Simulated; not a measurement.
# ScAl7 (Sc on 12 % of the Al sites, one arrangement): core-level shifts

Aim: core-level shifts of both metals in ScAl7 (Sc on 12 % of the Al sites, one arrangement), site by site.

Method: DFT, PBE, plane-wave PAW, default files, scalar-relativistic.

**1. The starting structure**

Symmetry: Fmmm, No. 69, orthorhombic system. The conventional cell has a = 8.237 Å, b = 11.648 Å, c = 11.648 Å, α = 90.00°, β = 90.00°, γ = 90.00°. Nearest to Al lie 10 Al at 2.91 Å and 2 Sc at 2.91 Å. Nearest to Al lie 1 Sc at 2.91 Å and 11 Al at 2.91 Å. Sc has 11 Al at 2.91 Å and 1 Sc at 2.91 Å nearest. Nearest to Al lie 11 Al at 2.91 Å and 1 Sc at 2.91 Å. It derives from Al. How the cell was made: random alloy; site: Al; solute: Sc; fraction 0.125; sites picked by the rule 'random', which a small cell need not show; lattice typed at the start. Farther neighbours are not listed.

**2. Relaxing the atoms**

Atoms near a foreign or missing neighbour move off the ideal sites, so they are relaxed first.

Contents of input.yaml:

```yaml
crystal:
  lattice:
    - [-4.1182985493, 4.1182985493, 4.1182985493]
    - [4.1182985493, -4.1182985493, 4.1182985493]
    - [4.1182985493, 4.1182985493, -4.1182985493]
  atoms:
    - { symbol: Al, position: [0.0, 0.25, 0.75] }
    - { symbol: Al, position: [0.0, 0.5, 0.5] }
    - { symbol: Al, position: [0.0, 0.75, 0.25] }
    - { symbol: Al, position: [0.25, 0.0, 0.75] }
    - { symbol: Al, position: [0.0, 0.0, 0.0] }
    - { symbol: Al, position: [0.25, 0.25, 0.5] }
    - { symbol: Sc, position: [0.25, 0.5, 0.25] }
    - { symbol: Al, position: [0.5, 0.75, 0.75] }
    - { symbol: Sc, position: [0.25, 0.75, 0.0] }
    - { symbol: Al, position: [0.5, 0.0, 0.5] }
    - { symbol: Al, position: [0.5, 0.25, 0.25] }
    - { symbol: Al, position: [0.75, 0.5, 0.75] }
    - { symbol: Al, position: [0.5, 0.5, 0.0] }
    - { symbol: Al, position: [0.75, 0.75, 0.5] }
    - { symbol: Al, position: [0.75, 0.0, 0.25] }
    - { symbol: Al, position: [0.75, 0.25, 0.0] }
kpoints:
  mp_grid: { grid: [4, 4, 4] }
scf:
  occupations: { method: fermi_dirac, width: 0.08 }
  n_extra_bands: 16
hamiltonian:
  xc: pbe
  pseudopotentials: { kind: paw }
output:
  forces: true
relax:
  f_tol: 0.04
  max_steps: 35
```

On the command line:

```sh
$ dft run input.yaml --threads 4 --pin off --max-ram 14336MiB --backend cpu --events-out ev --progress --plain --runs-dir out
```

Numbers of over 12 decimals in the logs are rounded to 6 here.

The log of the run:

```text
scf.n_extra_bands = 16 over 32 filled bands (N_el = 64.0): the run solves 48 bands
Engine: dft, x86_64-unknown-linux-gnu
Pseudopotentials: kind: paw
Pseudopotential: Al, paw, valence charge 3, recommended cutoff 420 eV (normal), Al.paw
Pseudopotential: Sc, paw, valence charge 11, recommended cutoff 420 eV (normal), Sc.paw
Functional definition: PBE
  parameter kappa = 0.804
  parameter beta = 0.066725
  exchange = pbe_x(kappa = kappa, mu = beta*pi^2/3)
  correlation = pbe_c(beta = beta)
Crystal: 16 atoms, lattice volume = 279.392 Å³
Basis set: ecut = 420 eV, 5425 PW (Γ), exchange–correlation on 96×96×96 points (8 copies of the dense FFT grid, shifted against one another)
Bands: 48, of which v1, the nominal top of the filled ones, is band 32 counted from 1 (31 counted from 0)
Symmetry: 8 space group operations
Space group: Fmmm (ITA 69), of the structure as read, at distance tolerance 6.5e-5 Å
k-points: 18 of 64
Non-local potential: Al, projectors of the file, l = 0: 2, l = 1: 2, l = 2: 1
Non-local potential: Sc, projectors of the file, l = 0: 3, l = 1: 2, l = 2: 3, l = 3: 1
PAW form: soft (Blöchl's): semilocal exchange-correlation on the pseudo side does not see the compensation charge
PAW one-centre angular grid: Al, 110 points (default); XC on 64 Gauss nodes
PAW one-centre angular grid: Sc, 590 points (default); XC on 64 Gauss nodes
Initial density: superposition of atomic densities (neutral atoms: chi_scale 0, normalization atom), corrected by the library's trained network
Initial wavefunctions: pseudopotential atomic-orbital guess
Functional: x = pbe(κ = 0.804, μ = 0.219515), c = pbe(β = 0.066725)
SCF iter   1: F=—  HF=-11798.501966 eV  |F-HF|=—  |Δ(HF+E_count)|=         —  Δρ=2.04e-3  dr2=3.54e-2  ethr=1.77e-3  ⟨swp⟩=7.1  Hψ=4296  notcnv=0  defer=4
preconditioner: auto → Kerker (q_TF=auto, 2.134 Å⁻¹)  [metal: Δε(μ)=0.016 eV  Ē_g=5.802 eV  σ=0.080 eV  W_gap=0.05  n_scr=42 (ndim 8)  ℏωp=15.4 eV  f_vac=0.000  D(μ)=7.87/eV (n_scr^D=54)]
SCF iter   2: F=—  HF=-11798.499125 eV  |F-HF|=—  |Δ(HF+E_count)|=   2.84e-3  Δρ=1.20e-3  dr2=1.19e-2  ethr=5.53e-5  ⟨swp⟩=1.0  Hψ=1008  notcnv=0  defer=7
SCF iter   3: F=—  HF=-11798.497609 eV  |F-HF|=—  |Δ(HF+E_count)|=   1.52e-3  Δρ=2.30e-4  dr2=4.31e-4  ethr=1.86e-5  ⟨swp⟩=2.2  Hψ=1043  notcnv=0  defer=7
iter 4 did not close the SCF: its close was put off for the readings that it lacked (scf_convergence_deferred on its scf_iter line)
SCF iter   4: F=-11798.497550 eV  HF=-11798.497565 eV  |F-HF|=1.44e-5  |Δ(HF+E_count)|=   4.46e-5  Δρ=6.74e-5  dr2=2.10e-5  ethr=6.74e-7  ⟨swp⟩=2.3  Hψ=1152  notcnv=0  defer=7
iter 5 did not close the SCF: its close was put off for the readings that it lacked (scf_convergence_deferred on its scf_iter line)
SCF iter   5: F=-11798.497559 eV  HF=-11798.497561 eV  |F-HF|=1.86e-6  |Δ(HF+E_count)|=   3.34e-6  Δρ=1.96e-5  dr2=2.57e-6  ethr=3.28e-8  ⟨swp⟩=2.3  Hψ=1356  notcnv=0  defer=7
SCF iter   6: F=-11798.497561 eV  HF=-11798.497561 eV  |F-HF|=2.55e-7  |Δ(HF+E_count)|=   3.08e-7  Δρ=6.70e-6  dr2=2.97e-7  ethr=4.02e-9  ⟨swp⟩=1.9  Hψ=1835  notcnv=0
SCF 1 converged in 6 iterations: F = -11798.497561 eV  dr2 = 2.97e-7
  greatest PAW one-centre occupation: 0.998 electrons in one spin orbital (limit 2), on the Sc atom at site 8 (counted from 0), in its partial waves of l = 0
relax step   1: F+E_penalty+E_count = -11798.49756067 eV  Δ(F+E_penalty+E_count) = +0.000e0 eV  max|allowed force component| = 2.157e-1 eV/Å  Δτ_max = 0.0000 Å  (6 SCF iters, dr2 threshold 4.00e-5 eV, accepted)
Initial density: handed on by an earlier stage of this run
Initial wavefunctions: those handed on with the density
iter 1 solved again at ethr=1.17e-3 eV; its pass at ethr=3.10e-3 eV (dr2=7.52e-1 eV) is discarded
SCF iter   1: F=—  HF=-11798.614090 eV  |F-HF|=—  |Δ(HF+E_count)|=         —  Δρ=6.97e-3  dr2=7.59e-1  ethr=1.17e-3  ⟨swp⟩=1.3  Hψ=3220  notcnv=0  defer=21
preconditioner: auto → Kerker (q_TF=auto, 2.134 Å⁻¹)  [metal: Δε(μ)=0.024 eV  Ē_g=5.832 eV  σ=0.080 eV  W_gap=0.08  n_scr=42 (ndim 8)  ℏωp=15.4 eV  f_vac=0.000  D(μ)=7.63/eV (n_scr^D=54)]
SCF iter   2: F=—  HF=-11798.533080 eV  |F-HF|=—  |Δ(HF+E_count)|=   8.10e-2  Δρ=3.25e-3  dr2=1.79e-1  ethr=1.17e-3  ⟨swp⟩=2.0  Hψ=1011  notcnv=0  defer=21
SCF iter   3: F=—  HF=-11798.507575 eV  |F-HF|=—  |Δ(HF+E_count)|=   2.55e-2  Δρ=5.45e-4  dr2=1.30e-3  ethr=2.80e-4  ⟨swp⟩=2.2  Hψ=1137  notcnv=0  defer=21
SCF iter   4: F=—  HF=-11798.507718 eV  |F-HF|=—  |Δ(HF+E_count)|=   1.43e-4  Δρ=1.12e-4  dr2=8.05e-5  ethr=2.03e-6  ⟨swp⟩=2.2  Hψ=1233  notcnv=0  defer=23
iter 5 did not close the SCF: its close was put off for the readings that it lacked (scf_convergence_deferred on its scf_iter line)
SCF iter   5: F=-11798.507709 eV  HF=-11798.507710 eV  |F-HF|=9.23e-7  |Δ(HF+E_count)|=   8.42e-6  Δρ=2.99e-5  dr2=2.37e-6  ethr=1.26e-7  ⟨swp⟩=2.6  Hψ=1386  notcnv=0  defer=23
SCF iter   6: F=-11798.507709 eV  HF=-11798.507709 eV  |F-HF|=1.00e-7  |Δ(HF+E_count)|=   2.80e-7  Δρ=8.00e-6  dr2=1.34e-7  ethr=3.70e-9  ⟨swp⟩=1.9  Hψ=2658  notcnv=0
SCF 2 converged in 6 iterations: F = -11798.507709 eV  dr2 = 1.34e-7
relax step   2: F+E_penalty+E_count = -11798.50770927 eV  Δ(F+E_penalty+E_count) = -1.015e-2 eV  max|allowed force component| = 3.378e-1 eV/Å  Δτ_max = 0.0695 Å  (6 SCF iters, dr2 threshold 2.91e-6 eV, accepted)
SCF iter   1: F=—  HF=-11798.573464 eV  |F-HF|=—  |Δ(HF+E_count)|=         —  Δρ=3.47e-3  dr2=1.82e-1  ethr=2.47e-3  ⟨swp⟩=3.3  Hψ=1683  notcnv=0  defer=26
preconditioner: auto → Kerker (q_TF=auto, 2.134 Å⁻¹)  [metal: Δε(μ)=0.020 eV  Ē_g=5.757 eV  σ=0.080 eV  W_gap=0.06  n_scr=42 (ndim 8)  ℏωp=15.4 eV  f_vac=0.000  D(μ)=8.04/eV (n_scr^D=54)]
SCF iter   2: F=—  HF=-11798.554954 eV  |F-HF|=—  |Δ(HF+E_count)|=   1.85e-2  Δρ=1.67e-3  dr2=4.54e-2  ethr=2.85e-4  ⟨swp⟩=1.1  Hψ=1010  notcnv=0  defer=25
SCF iter   3: F=—  HF=-11798.548280 eV  |F-HF|=—  |Δ(HF+E_count)|=   6.67e-3  Δρ=2.02e-4  dr2=1.67e-4  ethr=7.09e-5  ⟨swp⟩=2.1  Hψ=980  notcnv=0  defer=25
SCF iter   4: F=—  HF=-11798.548511 eV  |F-HF|=—  |Δ(HF+E_count)|=   2.31e-4  Δρ=4.91e-5  dr2=6.61e-6  ethr=2.60e-7  ⟨swp⟩=2.3  Hψ=1264  notcnv=0  defer=25
iter 5 did not close the SCF: its close was put off for the readings that it lacked (scf_convergence_deferred on its scf_iter line)
SCF iter   5: F=-11798.548510 eV  HF=-11798.548511 eV  |F-HF|=2.73e-7  |Δ(HF+E_count)|=   4.61e-7  Δρ=1.26e-5  dr2=3.97e-7  ethr=1.03e-8  ⟨swp⟩=2.2  Hψ=1391  notcnv=0  defer=25
SCF iter   6: F=-11798.548510 eV  HF=-11798.548510 eV  |F-HF|=8.25e-9  |Δ(HF+E_count)|=   1.15e-7  Δρ=2.70e-6  dr2=1.51e-8  ethr=6.21e-10  ⟨swp⟩=1.2  Hψ=2341  notcnv=0
SCF 3 converged in 6 iterations: F = -11798.548510 eV  dr2 = 1.51e-8
relax step   3: F+E_penalty+E_count = -11798.54851041 eV  Δ(F+E_penalty+E_count) = -4.080e-2 eV  max|allowed force component| = 9.534e-3 eV/Å  Δτ_max = 0.0445 Å  (6 SCF iters, dr2 threshold 7.13e-6 eV, accepted)
iter 1 solved again at ethr=3.05e-11 eV; its pass at ethr=3.10e-3 eV (dr2=1.95e-8 eV) is discarded
SCF iter   1: F=—  HF=-11798.548280 eV  |F-HF|=—  |Δ(HF+E_count)|=         —  Δρ=2.86e-6  dr2=2.05e-8  ethr=3.05e-11  ⟨swp⟩=1.0  Hψ=2161  notcnv=0  defer=24
preconditioner: auto → Kerker (q_TF=auto, 2.134 Å⁻¹)  [metal: Δε(μ)=0.016 eV  Ē_g=5.783 eV  σ=0.080 eV  W_gap=0.05  n_scr=42 (ndim 8)  ℏωp=15.4 eV  f_vac=0.000  D(μ)=7.94/eV (n_scr^D=54)]
SCF iter   2: F=—  HF=-11798.548510 eV  |F-HF|=—  |Δ(HF+E_count)|=   2.30e-4  Δρ=1.45e-6  dr2=5.62e-9  ethr=3.05e-11  ⟨swp⟩=2.0  Hψ=2944  notcnv=0
iter 3 did not close the SCF: its close was put off for the readings that it lacked (scf_convergence_deferred on its scf_iter line)
SCF iter   3: F=-11798.548510 eV  HF=-11798.548510 eV  |F-HF|=2.13e-10  |Δ(HF+E_count)|=  3.60e-10  Δρ=6.83e-7  dr2=1.35e-9  ethr=8.78e-12  ⟨swp⟩=1.3  Hψ=843  notcnv=0  defer=24
iter 4 did not close the SCF: its close was put off for the readings that it lacked (scf_convergence_deferred on its scf_iter line)
SCF iter   4: F=-11798.548510 eV  HF=-11798.548510 eV  |F-HF|=3.27e-11  |Δ(HF+E_count)|=  5.82e-11  Δρ=1.88e-7  dr2=8.81e-11  ethr=2.11e-12  ⟨swp⟩=1.2  Hψ=870  notcnv=0  defer=24
iter 5 did not close the SCF: its close was put off for the readings that it lacked (scf_convergence_deferred on its scf_iter line)
SCF iter   5: F=-11798.548510 eV  HF=-11798.548510 eV  |F-HF|=3.64e-12  |Δ(HF+E_count)|=  1.64e-11  Δρ=2.72e-8  dr2=1.75e-12  ethr=1.00e-12  ⟨swp⟩=1.0  Hψ=837  notcnv=0  defer=24
SCF iter   6: F=-11798.548510 eV  HF=-11798.548510 eV  |F-HF|=0.00e0  |Δ(HF+E_count)|=  1.82e-12  Δρ=9.32e-9  dr2=1.95e-13  ethr=1.00e-12  ⟨swp⟩=1.0  Hψ=1773  notcnv=0
SCF 4 converged in 6 iterations: F = -11798.548510 eV  dr2 = 1.95e-13
relax step   4: F+E_penalty+E_count = -11798.54851041 eV  Δ(F+E_penalty+E_count) = -4.828e-9 eV  max|allowed force component| = 9.524e-3 eV/Å  Δτ_max = 0.0000 Å  (6 SCF iters, accepted)
SCF converged after 6 iterations
Free energy (F): -11798.548510 eV
Harris-Foulkes:  -11798.548510 eV  (|F-HF|=0.00e0)
Internal energy: -11798.380458 eV  (E = F + TS)
E sigma→0 (E₀):  -11798.464484 eV
Entropy (-TS):   -0.168053 eV (-10.503 meV/atom)
Fermi energy:    8.131422 eV
--- Per-component energies (eV) ---
  E_band       = -197.891196
  E_kinetic    = 839.460155
  E_local      = -2300.533933  (includes V_loc(G=0)·N_el)
  E_nonlocal   = 312.221916
  E_hartree    = 949.198727
  E_xc         = -764.147942
  E_vxc        = -662.768499  (∫ρ·V_xc dr)
  E_paw        = -8454.457085  (= ΣΔE_a)
  E_vpaw       = -284.668276  (= ΣTr[D̂ρ^β])
  E_aug_tail   = -0.000011  (compensation charges beyond the density's cutoff)
  E_ewald      = -2380.122284
  E_smearing   = -0.168053  (= −TS)
  E_closure    = -0.000000  (closes the sum)
  Σ components = -11798.548510   (vs F -11798.548510, Δ=0.00e0)
--- Forces (eV/Å), atoms counted from 1 ---
  atom   1  Al     0.00937864     0.00132376     0.00132376
  atom   2  Al     0.00000000    -0.00813987    -0.00813987
  atom   3  Al    -0.00937864     0.00132376     0.00132376
  atom   4  Al     0.00000000    -0.00889027     0.00889027
  atom   5  Al     0.00000000    -0.00813987    -0.00813987
  atom   6  Al     0.00000000     0.00889027    -0.00889027
  atom   7  Sc     0.00000000     0.00952372    -0.00952372
  atom   8  Al     0.00000000     0.00813987     0.00813987
  atom   9  Sc     0.00000000    -0.00952372     0.00952372
  atom  10  Al    -0.00937864    -0.00132376    -0.00132376
  atom  11  Al     0.00000000     0.00813987     0.00813987
  atom  12  Al     0.00000000    -0.00070092     0.00730583
  atom  13  Al     0.00937864    -0.00132376    -0.00132376
  atom  14  Al     0.00000000     0.00070092    -0.00730583
  atom  15  Al     0.00000000    -0.00730583     0.00070092
  atom  16  Al     0.00000000     0.00730583    -0.00070092
  max |Σ_I F_I| component: 2.43e-17 eV/Å
--- Relaxed structure (4 steps of the walk, 4 accepted, 0 SCFs on fresh bases) ---
  F+E_penalty+E_count = -11798.54851041 eV   max|allowed force component| = 9.524e-3 eV/Å
  atoms:
    - { symbol: Al, position: [-0.00505085, 0.245336, 0.745336] }
    - { symbol: Al, position: [-0.00424603, 0.497877, 0.497877] }
    - { symbol: Al, position: [-0.00505085, 0.749613, 0.249613] }
    - { symbol: Al, position: [0.250000, 0.00104692, 0.748953] }
    - { symbol: Al, position: [-0.00424603, -0.00212302, -0.00212302] }
    - { symbol: Al, position: [0.25, 0.248953, 0.501047] }
    - { symbol: Sc, position: [0.25, 0.497850, 0.252150] }
    - { symbol: Al, position: [0.504246, 0.752123, 0.752123] }
    - { symbol: Sc, position: [0.250000, 0.752150, -0.00215035] }
    - { symbol: Al, position: [0.505051, 0.0046637, 0.504664] }
    - { symbol: Al, position: [0.504246, 0.252123, 0.252123] }
    - { symbol: Al, position: [0.743978, 0.495964, 0.748015] }
    - { symbol: Al, position: [0.505051, 0.500387, 0.00038715] }
    - { symbol: Al, position: [0.756022, 0.754036, 0.501985] }
    - { symbol: Al, position: [0.756022, 0.00198542, 0.254036] }
    - { symbol: Al, position: [0.743978, 0.248015, -0.00403608] }
```

It took 27 s on 4 threads of Intel Xeon at 2.50GHz (Skylake/Cascade Lake), shared host; peak memory 0.84 GiB.

Step by step:

```
step  energy less that of the first step (eV)  largest force component (eV/Å)
   1                                   0.0000                          0.2157
   2                                  -0.0101                          0.3378
   3                                  -0.0509                          0.0095
   4                                  -0.0509                          0.0095
```

Forces are held to the 8 operations that the run works with; a distortion that breaks them can't arise in this run.

The atoms that moved most (Å):

```
atom      dx      dy      dz  length
Al14   0.000   0.016   0.033   0.037
Al15   0.000   0.033   0.016   0.037
Al12   0.000  -0.016  -0.033   0.037
Al16   0.000  -0.033  -0.016   0.037
 Al3   0.018  -0.021  -0.021   0.034
 Al1  -0.018  -0.021  -0.021   0.034
Al13  -0.018   0.021   0.021   0.034
Al10   0.018   0.021   0.021   0.034
```

Numbers from this step:

```
free energy             : -11798.5485 eV
energy at zero smearing : -11798.4645 eV
smearing term TS        : 0.1681 eV
Fermi energy            : 8.131 eV
symmetry operations     : 8
```

The relaxation ends 3.2 meV an atom lower, with a largest force component of 0.0095 eV/Å.

**3. Valence states**

First the ground state, then the DOS by atom and shell, which the cross sections turn into spectra.

Contents of input.yaml:

```yaml
crystal:
  lattice:
    - [-4.1182985493, 4.1182985493, 4.1182985493]
    - [4.1182985493, -4.1182985493, 4.1182985493]
    - [4.1182985493, 4.1182985493, -4.1182985493]
  atoms:
    - { symbol: Al, position: [-0.0050508537, 0.2453362963, 0.7453362963] }
    - { symbol: Al, position: [-0.0042460311, 0.4978769844, 0.4978769844] }
    - { symbol: Al, position: [-0.0050508537, 0.7496128499, 0.2496128499] }
    - { symbol: Al, position: [0.25, 0.0010469175, 0.7489530825] }
    - { symbol: Al, position: [-0.0042460311, -0.0021230156, -0.0021230156] }
    - { symbol: Al, position: [0.25, 0.2489530825, 0.5010469175] }
    - { symbol: Sc, position: [0.25, 0.4978496493, 0.2521503507] }
    - { symbol: Al, position: [0.5042460311, 0.7521230156, 0.7521230156] }
    - { symbol: Sc, position: [0.25, 0.7521503507, -0.0021503507] }
    - { symbol: Al, position: [0.5050508537, 0.0046637037, 0.5046637037] }
    - { symbol: Al, position: [0.5042460311, 0.2521230156, 0.2521230156] }
    - { symbol: Al, position: [0.7439784982, 0.4959639174, 0.7480145808] }
    - { symbol: Al, position: [0.5050508537, 0.5003871501, 0.0003871501] }
    - { symbol: Al, position: [0.7560215018, 0.7540360826, 0.5019854192] }
    - { symbol: Al, position: [0.7560215018, 0.0019854192, 0.2540360826] }
    - { symbol: Al, position: [0.7439784982, 0.2480145808, -0.0040360826] }
kpoints:
  mp_grid: { grid: [6, 6, 6] }
scf:
  occupations: { method: fermi_dirac, width: 0.08 }
  n_extra_bands: 16
hamiltonian:
  xc: pbe
  pseudopotentials: { kind: paw }
output:
  forces: true
  stress: true
  dos:
    projected: true
    de: 0.05
    e_range: [-30, 12]
    method: { smearing: { sigma: 0.1, scheme: gaussian } }
```

The log of the run:

```text
[...]
Crystal: 16 atoms, lattice volume = 279.392 Å³
Basis set: ecut = 420 eV, 5425 PW (Γ), exchange–correlation on 96×96×96 points (8 copies of the dense FFT grid, shifted against one another)
Bands: 48, of which v1, the nominal top of the filled ones, is band 32 counted from 1 (31 counted from 0)
Symmetry: 8 space group operations
[...]
k-points: 46 of 216
[...]
SCF iter   1: F=—  HF=-11798.495485 eV  |F-HF|=—  |Δ(HF+E_count)|=         —  Δρ=1.78e-3  dr2=1.55e-2  ethr=1.77e-3  ⟨swp⟩=6.9  Hψ=10830  notcnv=0  defer=11
[...]
SCF iter   7: F=-11798.493972 eV  HF=-11798.493972 eV  |F-HF|=7.62e-10  |Δ(HF+E_count)|=   2.69e-9  Δρ=6.04e-7  dr2=1.39e-9  ethr=4.99e-11  ⟨swp⟩=1.6  Hψ=6117  notcnv=0
SCF 1 converged in 7 iterations: F = -11798.493972 eV  dr2 = 1.39e-9
[...]
SCF converged after 7 iterations
Free energy (F): -11798.493972 eV
[...]
Internal energy: -11798.323139 eV  (E = F + TS)
E sigma→0 (E₀):  -11798.408555 eV
Entropy (-TS):   -0.170833 eV (-10.677 meV/atom)
Fermi energy:    8.108222 eV
[...]
--- Forces (eV/Å), atoms counted from 1 ---
  atom   1  Al     0.05386682     0.00172590     0.00172590
  atom   2  Al     0.00000000     0.01574465     0.01574465
  atom   3  Al    -0.05386682     0.00172590     0.00172590
  atom   4  Al     0.00000000     0.02547594    -0.02547594
  atom   5  Al     0.00000000     0.01574465     0.01574465
  atom   6  Al     0.00000000    -0.02547594     0.02547594
  atom   7  Sc     0.00000000     0.01609571    -0.01609571
  atom   8  Al     0.00000000    -0.01574465    -0.01574465
  atom   9  Sc     0.00000000    -0.01609571     0.01609571
  atom  10  Al    -0.05386682    -0.00172590    -0.00172590
  atom  11  Al    -0.00000000    -0.01574465    -0.01574465
  atom  12  Al     0.00000000     0.02097687     0.03710431
  atom  13  Al     0.05386682    -0.00172590    -0.00172590
  atom  14  Al     0.00000000    -0.02097687    -0.03710431
  atom  15  Al     0.00000000    -0.03710431    -0.02097687
  atom  16  Al     0.00000000     0.03710431     0.02097687
  max |Σ_I F_I| component: 1.39e-17 eV/Å
--- Stress (GPa, compression-positive) ---
       -0.306002      -0.000000       0.000000
       -0.000000      -0.501602      -0.644583
        0.000000      -0.644583      -0.501602
  P = ⅓ Tr σ = -0.4364 GPa (-4.364 kbar)
--- Band table (eV; the first three rows and the last of 46) ---
  k-point 0: bands = [... 28 lower, 7.9440, 8.4282, 8.5369, 8.6882, 8.7454, 9.3390, 9.4646, 9.4872, ... 12 higher]
  k-point 1: bands = [... 28 lower, 7.7894, 7.9463, 8.0829, 8.1668, 8.4600, 8.6060, 8.8655, 9.3791, ... 12 higher]
  k-point 2: bands = [... 28 lower, 7.1680, 7.5178, 8.0319, 8.0826, 8.4942, 8.6451, 8.8930, 9.1269, ... 12 higher]
  k-point 45: bands = [... 28 lower, 7.2775, 7.3086, 7.5809, 7.6838, 7.6947, 7.8756, 7.9555, 8.2237, ... 12 higher]
```

Elapsed: 26 s, on 4 threads; peak memory 1 GiB; 98 s of CPU time.

In the SCF lines HF is the Harris–Foulkes energy and dr2 the Hartree energy of the density residual, in eV; the loop may stop once dr2 is under the threshold and the program's other checks hold. Hψ counts applications of the Hamiltonian.

Numbers from this step:

```
free energy                                    : -11798.4940 eV
energy at zero smearing                        : -11798.4086 eV
smearing term TS                               : 0.1708 eV
Fermi energy                                   : 8.108 eV
pressure                                       : -0.4364 GPa
zero of energy                                 : Fermi level
share of occupied states in no projected shell : 0.0102 of the occupied states in the window
DOS at the Fermi level                         : 8.587 states/eV/cell
```

(Part 1 of 3 ends here.)

[Logs are printed without paths, hosts, clocks, repeated set-up lines and the standing remarks that a program may print on its own settings, such as how far it seeks lower states.]

[Hosts, paths, dates, database ids (printed as entryN), source tags and the programs' standing remarks are cut or masked in the printed files.]

[Maps of the electrostatic potential energy from the program leave out the sawtooth potential of an applied field or a dipole correction, so their vacuum need not be flat; work functions include it.]
